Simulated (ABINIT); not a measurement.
# MgInH3 (Pm-3m): zone-centre phonons, part 3 of 4

Aim: the zone-centre modes of MgInH3 (Pm-3m).

ABINIT 10.8.3; DFT LDA, scalar-relativistic, plane waves, HGH norm-conserving pseudopotentials.

So far. Step 6 (Ground state): The cell stands at -0.53 GPa: the relaxation ran with a smoothed and higher cutoff, and the difference is a stress of the finite basis. Step 7 (Linear response at Γ): The acoustic modes at Γ come out as far as 1.1 cm⁻¹ from zero, where they should vanish, a small numerical error. The lowest optical mode is imaginary, 227i cm⁻¹, an instability at this level and on this k mesh. The relaxed cell has a = 3.857 Å (conventional setting).

The structure was built from a prototype and need not be the compound's stable phase.

## 8. Modes with the sum rule

anaddb reads the merged derivatives and imposes the acoustic sum rule.

Contents of anaddb.abi:

```
ddb_filepath "gamma_DDB"
output_file "anaddb.abo"
outdata_prefix "anaddb"
asr 1
chneut 1
enunit 2
eivec 1
nph1l 1
qph1l 0.0 0.0 0.0 1.0
```

Contents of mrgddb.in:

```
gamma_DDB
merged
2
dfpt_gammao_DDB
gso_DDB
```

Launch:

```bash
mrgddb < mrgddb.in > mrgddb.log
OMP_NUM_THREADS=1 anaddb anaddb.abi > anaddb.log
```

anaddb.abo, the main output file:

```text
-outvars_anaddb: echo values of input variables ----------------------

 Miscellaneous information :
      enunit         2
       eivec         1
         asr         1
 First list of wavevector (reduced coord.) :
       nph1l         1
       qph1l
                     0.00000000E+00  0.00000000E+00  0.00000000E+00    1.000E+00

================================================================================

 read the DDB information and perform some checks

  ==== Info on the Cryst% object ====
 Real(R)+Recip(G) space primitive vectors, cartesian coordinates (Bohr,Bohr^-1):
 R(1)=  7.2881748  0.0000000  0.0000000  G(1)=  0.1372086  0.0000000  0.0000000
 R(2)=  0.0000000  7.2881748  0.0000000  G(2)=  0.0000000  0.1372086  0.0000000
 R(3)=  0.0000000  0.0000000  7.2881748  G(3)=  0.0000000  0.0000000  0.1372086
 Unit cell volume ucvol=  3.8712957E+02 bohr^3
 Angles (23,13,12)=  9.00000000E+01  9.00000000E+01  9.00000000E+01 degrees
 Time-reversal symmetry is present
 Reduced atomic positions [iatom, xred, symbol]:
    1)    0.0000000  0.0000000  0.0000000  In
    2)    0.5000000  0.5000000  0.5000000  Mg
    3)    0.5000000  0.5000000  0.0000000   H
    4)    0.5000000  0.0000000  0.5000000   H
    5)    0.0000000  0.5000000  0.5000000   H

 DDB file with 3 blocks has been read.

================================================================================

 Treat the first list of vectors

  Phonon wavevector (reduced coordinates) :  0.00000  0.00000  0.00000
 Phonon energies in Hartree :
  -1.036212E-03 -1.036212E-03 -1.036212E-03  0.000000E+00  0.000000E+00
   0.000000E+00  1.005277E-03  1.005277E-03  1.005277E-03  2.122981E-03
   2.122981E-03  2.122981E-03  5.899148E-03  5.899148E-03  5.899148E-03
 Phonon energies in meV     :
- -2.819678E+01 -2.819678E+01 -2.819678E+01  0.000000E+00  0.000000E+00
-  0.000000E+00  2.735499E+01  2.735499E+01  2.735499E+01  5.776925E+01
-  5.776925E+01  5.776925E+01  1.605240E+02  1.605240E+02  1.605240E+02
 Phonon frequencies in cm-1    :
- -2.274224E+02 -2.274224E+02 -2.274224E+02  0.000000E+00  0.000000E+00
-  0.000000E+00  2.206329E+02  2.206329E+02  2.206329E+02  4.659404E+02
-  4.659404E+02  4.659404E+02  1.294713E+03  1.294713E+03  1.294713E+03
 Phonon frequencies in Thz     :
- -6.817951E+00 -6.817951E+00 -6.817951E+00  0.000000E+00  0.000000E+00
-  0.000000E+00  6.614407E+00  6.614407E+00  6.614407E+00  1.396854E+01
-  1.396854E+01  1.396854E+01  3.881453E+01  3.881453E+01  3.881453E+01
 Phonon energies in Kelvin  :
- -3.272100E+02 -3.272100E+02 -3.272100E+02  0.000000E+00  0.000000E+00
-  0.000000E+00  3.174415E+02  3.174415E+02  3.174415E+02  6.703843E+02
-  6.703843E+02  6.703843E+02  1.862804E+03  1.862804E+03  1.862804E+03

 Eigendisplacements
 (will be given, for each mode : in cartesian coordinates
   for each atom the real part of the displacement vector,
   then the imaginary part of the displacement vector - absolute values smaller than 1.0d-7 are set to zero)
  Mode number    1   Energy   -1.036212E-03
 Attention : low frequency mode.
   (Could be unstable or acoustic mode)
-  1  0.00000000E+00  0.00000000E+00 -6.48284587E-04
-     0.00000000E+00  0.00000000E+00  0.00000000E+00
-  2  0.00000000E+00 -1.97888209E-07  1.68327814E-03
-     0.00000000E+00  0.00000000E+00  0.00000000E+00
-  3 -4.11832860E-07 -1.67300293E-06  4.79806090E-03
-     0.00000000E+00  0.00000000E+00  0.00000000E+00
-  4 -4.11832860E-07 -5.64065829E-07  1.42309098E-02
-     0.00000000E+00  0.00000000E+00  0.00000000E+00
-  5 -1.38852622E-07 -1.67300293E-06  1.42309098E-02
-     0.00000000E+00  0.00000000E+00  0.00000000E+00
  Mode number    2   Energy   -1.036212E-03
 Attention : low frequency mode.
   (Could be unstable or acoustic mode)
-  1  1.88633091E-07 -6.48284560E-04  0.00000000E+00
-     0.00000000E+00  0.00000000E+00  0.00000000E+00
-  2 -4.89787918E-07  1.68327806E-03  1.97874027E-07
-     0.00000000E+00  0.00000000E+00  0.00000000E+00
-  3 -4.14080569E-06  1.42309092E-02  5.64025403E-07
-     0.00000000E+00  0.00000000E+00  0.00000000E+00
-  4 -4.14080569E-06  4.79806070E-03  1.67288303E-06
-     0.00000000E+00  0.00000000E+00  0.00000000E+00
-  5 -1.39610455E-06  1.42309092E-02  1.67288303E-06
-     0.00000000E+00  0.00000000E+00  0.00000000E+00
  Mode number    3   Energy   -1.036212E-03
 Attention : low frequency mode.
   (Could be unstable or acoustic mode)
-  1  6.48284564E-04  1.88630885E-07  0.00000000E+00
-     0.00000000E+00  0.00000000E+00  0.00000000E+00
-  2 -1.68327808E-03 -4.89782188E-07  0.00000000E+00
-     0.00000000E+00  0.00000000E+00  0.00000000E+00
-  3 -1.42309093E-02 -4.14075725E-06 -1.39016743E-07
-     0.00000000E+00  0.00000000E+00  0.00000000E+00
-  4 -1.42309093E-02 -1.39608821E-06 -4.12319638E-07
-     0.00000000E+00  0.00000000E+00  0.00000000E+00
-  5 -4.79806073E-03 -4.14075725E-06 -4.12319638E-07
-     0.00000000E+00  0.00000000E+00  0.00000000E+00
  Mode number    4   Energy    0.000000E+00
 Attention : low frequency mode.
   (Could be unstable or acoustic mode)
-  1  0.00000000E+00  0.00000000E+00  1.96448309E-03
-     0.00000000E+00  0.00000000E+00  0.00000000E+00
-  2  0.00000000E+00  0.00000000E+00  1.96448382E-03
-     0.00000000E+00  0.00000000E+00  0.00000000E+00
-  3  0.00000000E+00  0.00000000E+00  1.96448289E-03
-     0.00000000E+00  0.00000000E+00  0.00000000E+00
-  4  0.00000000E+00  0.00000000E+00  1.96448189E-03
-     0.00000000E+00  0.00000000E+00  0.00000000E+00
-  5  0.00000000E+00  0.00000000E+00  1.96448189E-03
-     0.00000000E+00  0.00000000E+00  0.00000000E+00
  Mode number    5   Energy    0.000000E+00
 Attention : low frequency mode.
   (Could be unstable or acoustic mode)
-  1  0.00000000E+00 -1.96448309E-03  0.00000000E+00
-     0.00000000E+00  0.00000000E+00  0.00000000E+00
-  2  0.00000000E+00 -1.96448382E-03  0.00000000E+00
-     0.00000000E+00  0.00000000E+00  0.00000000E+00
-  3  0.00000000E+00 -1.96448189E-03  0.00000000E+00
-     0.00000000E+00  0.00000000E+00  0.00000000E+00
-  4  0.00000000E+00 -1.96448289E-03  0.00000000E+00
-     0.00000000E+00  0.00000000E+00  0.00000000E+00
-  5  0.00000000E+00 -1.96448189E-03  0.00000000E+00
-     0.00000000E+00  0.00000000E+00  0.00000000E+00
  Mode number    6   Energy    0.000000E+00
 Attention : low frequency mode.
   (Could be unstable or acoustic mode)
-  1  1.96448309E-03  0.00000000E+00  0.00000000E+00
-     0.00000000E+00  0.00000000E+00  0.00000000E+00
-  2  1.96448382E-03  0.00000000E+00  0.00000000E+00
-     0.00000000E+00  0.00000000E+00  0.00000000E+00
-  3  1.96448190E-03  0.00000000E+00  0.00000000E+00
-     0.00000000E+00  0.00000000E+00  0.00000000E+00
-  4  1.96448190E-03  0.00000000E+00  0.00000000E+00
-     0.00000000E+00  0.00000000E+00  0.00000000E+00
-  5  1.96448290E-03  0.00000000E+00  0.00000000E+00
-     0.00000000E+00  0.00000000E+00  0.00000000E+00
  Mode number    7   Energy    1.005277E-03
-  1  0.00000000E+00  0.00000000E+00  7.05737306E-04
-     0.00000000E+00  0.00000000E+00  0.00000000E+00
-  2  0.00000000E+00  1.59752292E-07 -3.93486316E-03
-     0.00000000E+00  0.00000000E+00  0.00000000E+00
-  3  1.12677813E-07 -3.06261784E-07 -5.97992040E-04
-     0.00000000E+00  0.00000000E+00  0.00000000E+00
-  4  1.12677813E-07  0.00000000E+00  7.54354254E-03
-     0.00000000E+00  0.00000000E+00  0.00000000E+00
-  5  0.00000000E+00 -3.06261784E-07  7.54354254E-03
-     0.00000000E+00  0.00000000E+00  0.00000000E+00
  Mode number    8   Energy    1.005277E-03
-  1  0.00000000E+00  7.05737306E-04  0.00000000E+00
-     0.00000000E+00  0.00000000E+00  0.00000000E+00
-  2  0.00000000E+00 -3.93486316E-03 -1.59751154E-07
-     0.00000000E+00  0.00000000E+00  0.00000000E+00
-  3  1.46111052E-07  7.54354254E-03  0.00000000E+00
-     0.00000000E+00  0.00000000E+00  0.00000000E+00
-  4  1.46111053E-07 -5.97992040E-04  3.06259601E-07
-     0.00000000E+00  0.00000000E+00  0.00000000E+00
-  5  0.00000000E+00  7.54354254E-03  3.06259601E-07
-     0.00000000E+00  0.00000000E+00  0.00000000E+00
  Mode number    9   Energy    1.005277E-03
-  1  7.05737306E-04  0.00000000E+00  0.00000000E+00
-     0.00000000E+00  0.00000000E+00  0.00000000E+00
-  2 -3.93486316E-03  0.00000000E+00  0.00000000E+00
-     0.00000000E+00  0.00000000E+00  0.00000000E+00
-  3  7.54354254E-03 -1.46106478E-07  0.00000000E+00
-     0.00000000E+00  0.00000000E+00  0.00000000E+00
-  4  7.54354254E-03  0.00000000E+00 -1.12683745E-07
-     0.00000000E+00  0.00000000E+00  0.00000000E+00
-  5 -5.97992040E-04 -1.46106478E-07 -1.12683745E-07
-     0.00000000E+00  0.00000000E+00  0.00000000E+00
  Mode number   10   Energy    2.122981E-03
-  1  0.00000000E+00  0.00000000E+00  0.00000000E+00
-     0.00000000E+00  0.00000000E+00  0.00000000E+00
-  2  0.00000000E+00  0.00000000E+00  0.00000000E+00
-     0.00000000E+00  0.00000000E+00  0.00000000E+00
-  3  0.00000000E+00 -8.37735092E-07  0.00000000E+00
-     0.00000000E+00  0.00000000E+00  0.00000000E+00
-  4  0.00000000E+00  0.00000000E+00  1.64963404E-02
-     0.00000000E+00  0.00000000E+00  0.00000000E+00
-  5  0.00000000E+00  8.37735092E-07 -1.64963404E-02
-     0.00000000E+00  0.00000000E+00  0.00000000E+00
  Mode number   11   Energy    2.122981E-03
-  1  0.00000000E+00  0.00000000E+00  0.00000000E+00
-     0.00000000E+00  0.00000000E+00  0.00000000E+00
-  2  0.00000000E+00  0.00000000E+00  0.00000000E+00
-     0.00000000E+00  0.00000000E+00  0.00000000E+00
-  3  5.13852079E-07  1.64963404E-02  0.00000000E+00
-     0.00000000E+00  0.00000000E+00  0.00000000E+00
-  4 -5.13852079E-07  0.00000000E+00  8.37735084E-07
-     0.00000000E+00  0.00000000E+00  0.00000000E+00
-  5  0.00000000E+00 -1.64963404E-02 -8.37735084E-07
-     0.00000000E+00  0.00000000E+00  0.00000000E+00
  Mode number   12   Energy    2.122981E-03
-  1  0.00000000E+00  0.00000000E+00  0.00000000E+00
-     0.00000000E+00  0.00000000E+00  0.00000000E+00
-  2  0.00000000E+00  0.00000000E+00  0.00000000E+00
-     0.00000000E+00  0.00000000E+00  0.00000000E+00
-  3  1.64963404E-02 -5.13852067E-07  0.00000000E+00
-     0.00000000E+00  0.00000000E+00  0.00000000E+00
-  4 -1.64963404E-02  0.00000000E+00  0.00000000E+00
-     0.00000000E+00  0.00000000E+00  0.00000000E+00
-  5  0.00000000E+00  5.13852067E-07  0.00000000E+00
-     0.00000000E+00  0.00000000E+00  0.00000000E+00
  Mode number   13   Energy    5.899148E-03
-  1  0.00000000E+00  0.00000000E+00  1.43661722E-05
-     0.00000000E+00  0.00000000E+00  0.00000000E+00
-  2  0.00000000E+00  0.00000000E+00  6.28403204E-04
-     0.00000000E+00  0.00000000E+00  0.00000000E+00
-  3  0.00000000E+00  0.00000000E+00 -2.27380808E-02
-     0.00000000E+00  0.00000000E+00  0.00000000E+00
-  4  0.00000000E+00  0.00000000E+00  2.97426093E-03
-     0.00000000E+00  0.00000000E+00  0.00000000E+00
-  5  0.00000000E+00  0.00000000E+00  2.97426093E-03
-     0.00000000E+00  0.00000000E+00  0.00000000E+00
  Mode number   14   Energy    5.899148E-03
-  1  0.00000000E+00 -1.43661721E-05  0.00000000E+00
-     0.00000000E+00  0.00000000E+00  0.00000000E+00
-  2  0.00000000E+00 -6.28403201E-04  0.00000000E+00
-     0.00000000E+00  0.00000000E+00  0.00000000E+00
-  3  3.03574322E-07 -2.97426092E-03  0.00000000E+00
-     0.00000000E+00  0.00000000E+00  0.00000000E+00
-  4  3.03574322E-07  2.27380807E-02  0.00000000E+00
-     0.00000000E+00  0.00000000E+00  0.00000000E+00
-  5 -2.32081100E-06 -2.97426092E-03  0.00000000E+00
-     0.00000000E+00  0.00000000E+00  0.00000000E+00
  Mode number   15   Energy    5.899148E-03
-  1  1.43661721E-05  0.00000000E+00  0.00000000E+00
-     0.00000000E+00  0.00000000E+00  0.00000000E+00
-  2  6.28403201E-04  0.00000000E+00  0.00000000E+00
-     0.00000000E+00  0.00000000E+00  0.00000000E+00
-  3  2.97426092E-03  3.03574322E-07  0.00000000E+00
-     0.00000000E+00  0.00000000E+00  0.00000000E+00
-  4  2.97426092E-03 -2.32081100E-06  0.00000000E+00
-     0.00000000E+00  0.00000000E+00  0.00000000E+00
-  5 -2.27380807E-02  3.03574322E-07  0.00000000E+00
-     0.00000000E+00  0.00000000E+00  0.00000000E+00

 Analysis of degeneracies and characters (maximum tolerance=1.00E-06 a.u.)
 For each vibration mode, or group of modes if degenerate,
 the characters are given for each symmetry operation (see the list in the log file).
 Symmetry characters of vibration mode #   1
       degenerate with vibration modes #   2 to    3
  3.0 -3.0 -1.0  1.0 -1.0  1.0 -1.0  1.0  1.0 -1.0 -1.0  1.0  1.0 -1.0 -1.0  1.0
  0.0 -0.0  0.0 -0.0 -0.0  0.0 -0.0  0.0  1.0 -1.0 -1.0  1.0 -1.0  1.0  1.0 -1.0
  0.0 -0.0 -0.0  0.0 -0.0  0.0  0.0 -0.0  1.0 -1.0  1.0 -1.0 -1.0  1.0 -1.0  1.0
 Symmetry characters of vibration mode #   4
       degenerate with vibration modes #   5 to    6
  3.0 -3.0 -1.0  1.0 -1.0  1.0 -1.0  1.0  1.0 -1.0 -1.0  1.0  1.0 -1.0 -1.0  1.0
 -0.0  0.0  0.0 -0.0  0.0 -0.0  0.0 -0.0  1.0 -1.0 -1.0  1.0 -1.0  1.0  1.0 -1.0
 -0.0  0.0  0.0 -0.0  0.0 -0.0  0.0 -0.0  1.0 -1.0  1.0 -1.0 -1.0  1.0 -1.0  1.0
 Symmetry characters of vibration mode #   7
       degenerate with vibration modes #   8 to    9
  3.0 -3.0 -1.0  1.0 -1.0  1.0 -1.0  1.0  1.0 -1.0 -1.0  1.0  1.0 -1.0 -1.0  1.0
  0.0 -0.0  0.0 -0.0 -0.0  0.0 -0.0  0.0  1.0 -1.0 -1.0  1.0 -1.0  1.0  1.0 -1.0
  0.0 -0.0 -0.0  0.0 -0.0  0.0  0.0 -0.0  1.0 -1.0  1.0 -1.0 -1.0  1.0 -1.0  1.0
 Symmetry characters of vibration mode #  10
       degenerate with vibration modes #  11 to   12
  3.0 -3.0 -1.0  1.0 -1.0  1.0 -1.0  1.0 -1.0  1.0  1.0 -1.0 -1.0  1.0  1.0 -1.0
  0.0 -0.0 -0.0  0.0  0.0 -0.0 -0.0  0.0 -1.0  1.0  1.0 -1.0  1.0 -1.0 -1.0  1.0
  0.0 -0.0  0.0 -0.0 -0.0  0.0 -0.0  0.0 -1.0  1.0 -1.0  1.0  1.0 -1.0  1.0 -1.0
 Symmetry characters of vibration mode #  13
       degenerate with vibration modes #  14 to   15
  3.0 -3.0 -1.0  1.0 -1.0  1.0 -1.0  1.0  1.0 -1.0 -1.0  1.0  1.0 -1.0 -1.0  1.0
  0.0 -0.0  0.0 -0.0 -0.0  0.0 -0.0  0.0  1.0 -1.0 -1.0  1.0 -1.0  1.0  1.0 -1.0
  0.0 -0.0 -0.0  0.0 -0.0  0.0  0.0 -0.0  1.0 -1.0  1.0 -1.0 -1.0  1.0 -1.0  1.0
-
```

It took 0.52 s on 1 thread of Arm Neoverse V1, shared host.

No LO-TO term; unit eigenvectors of the mass-weighted matrix, from anaddb's displacements. The modes at Γ (shares of kinetic energy by element, %) (negative means imaginary):

| mode | frequency (cm⁻¹) | symmetry | In % | Mg % | H % |
| --- | --- | --- | --- | --- | --- |
| 1 | -227.4 | T1u | 9 | 13 | 79 |
| 2 | -227.4 | T1u | 9 | 13 | 79 |
| 3 | -227.4 | T1u | 9 | 13 | 79 |
| 4 | 0.0 | acoustic | 81 | 17 | 2 |
| 5 | 0.0 | acoustic | 81 | 17 | 2 |
| 6 | 0.0 | acoustic | 81 | 17 | 2 |
| 7 | 220.6 | T1u | 10 | 69 | 21 |
| 8 | 220.6 | T1u | 10 | 69 | 21 |
| 9 | 220.6 | T1u | 10 | 69 | 21 |
| 10 | 465.9 | T2u | 0 | 0 | 100 |
| 11 | 465.9 | T2u | 0 | 0 | 100 |
| 12 | 465.9 | T2u | 0 | 0 | 100 |
| 13 | 1294.7 | T1u | 0 | 2 | 98 |
| 14 | 1294.7 | T1u | 0 | 2 | 98 |
| 15 | 1294.7 | T1u | 0 | 2 | 98 |

Displacements in mode 1 (-227.4 cm⁻¹), the largest set to 1:
```
In1  0.00  0.00 -0.05
Mg2  0.00  0.00  0.12
H3   0.00  0.00  0.34
H4   0.00  0.00  1.00
H5   0.00  0.00  1.00
```

Displacements in mode 10 (465.9 cm⁻¹), the largest set to 1:
```
In1  0.00  0.00  0.00
Mg2  0.00  0.00  0.00
H3   0.00  0.00  0.00
H4   0.00  0.00  1.00
H5   0.00  0.00 -1.00
```

The rule moves no optical mode by more than 0.1 cm⁻¹.

[end of part 3 of 4]

[Host names and launcher messages were left out of these logs when they were recorded.]

[Logs are printed without paths, hosts, clocks, repeated set-up lines and the standing remarks that a program may print on its own settings, such as how far it seeks lower states.]

[Hosts, paths, dates, database ids (printed as entryN), source tags and the programs' standing remarks are cut or masked in the printed files.]
